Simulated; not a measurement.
## Li3SeF (model cell, started as antiperovskite): heat capacity C_V against temperature, fitted and tested on a withheld row

System: Li3SeF (model cell, started as antiperovskite), 1 Se, 1 F and 3 Li in the cell, space group Pm-3m. Cell as run: a = 3.996, b = 3.996, c = 3.996 Å, angles 90.0, 90.0, 90.0°, 5 atoms. From the study “Li3SeF (model cell, started as antiperovskite): phonons and vibrational spectra”.

Method: DFT PBE, scalar-relativistic, plane waves, PAW; PAW set soft_1. Settings shared by all rows: cutoff 420 eV, 12×12×12 k-mesh, 4×4×4 q-mesh, fixed occupations, PAW set soft 1. Without the field, the optical modes at Γ span 149 to 398 cm⁻¹. With the macroscopic field of the longitudinal modes the top of the zone-centre spectrum lies at 452 cm⁻¹, against 398 cm⁻¹ without it. The starting cell was built on a prototype and not taken from a measurement, so the phase need not exist. These are harmonic frequencies at zero temperature: anharmonic shifts, linewidths and thermal expansion are left out.

Harmonic thermodynamic functions per atom, from the density of states. Interpolated from a 4×4×4 q mesh.

The table, with one value held back:

```
temperature (K)  heat capacity C_V (J/mol-atom/K)
              0                              0.00
             50                              4.49
            100                             11.61
            200                             19.17
            300                             21.96
            400                             23.16
            500                                 ?
            600                             24.11
            700                             24.33
            800                             24.47
            900                             24.57
           1000                             24.64
```

Q: What heat capacity C_V should the row at temperature = 500 K hold? Fit a suitable law to the other rows.

**Law.** At high temperature the harmonic heat capacity approaches 3R as C_V = 3R (1 − Θ²/20T² + b/T⁴), a parabola in 1/T², with Θ the second-moment Debye temperature. Only rows above 0.85 × 3R are used. In symbols, C_V = c0 + c1 w + c2 w², w = 10⁴/T², with heat capacity C_V in J/mol-atom/K.

**Fit.** Least squares on 7 rows gives c0 = 24.9431, c1 = -30.7983 and c2 = 35.5985.

| temperature (K) | w | computed | fit | computed − fit |
| --- | --- | --- | --- | --- |
| 300 | 0.11111 | 21.96 | 21.961 | -0.001 |
| 400 | 0.0625 | 23.16 | 23.157 | 0.003 |
| 600 | 0.027778 | 24.11 | 24.115 | -0.005 |
| 700 | 0.020408 | 24.33 | 24.329 | 0.001 |
| 800 | 0.015625 | 24.47 | 24.471 | -0.001 |
| 900 | 0.012346 | 24.57 | 24.568 | 0.002 |
| 1000 | 0.01 | 24.64 | 24.639 | 0.001 |

The intercept, 24.94, stands against 3R = 24.94 J/(mol K). From the linear term, Θ = √(−20 × 10⁴ c1 / c0) = 497 K.

**Prediction.** At temperature = 500 K, w = 0.04, so the law predicts 23.768 J/mol-atom/K. The computed value is 23.77 J/mol-atom/K, within one unit of its last digit of the prediction. The row lies between fitted rows, so this is an interpolation. The miss is of the size of the rounding of the printed values.

Measured cost: 14 min on 8 threads of Arm Neoverse V1, shared host (DFPT phonons, PBE, Li3SeF, 5 atoms, k-mesh 12×12×12, cutoff 420 eV, q-mesh 4×4×4).

[Logs are printed without paths, hosts, clocks, repeated set-up lines and the standing remarks that a program may print on its own settings, such as how far it seeks lower states.]

[Hosts, paths, dates, database ids (printed as entryN), source tags and the programs' standing remarks are cut or masked in the printed files.]
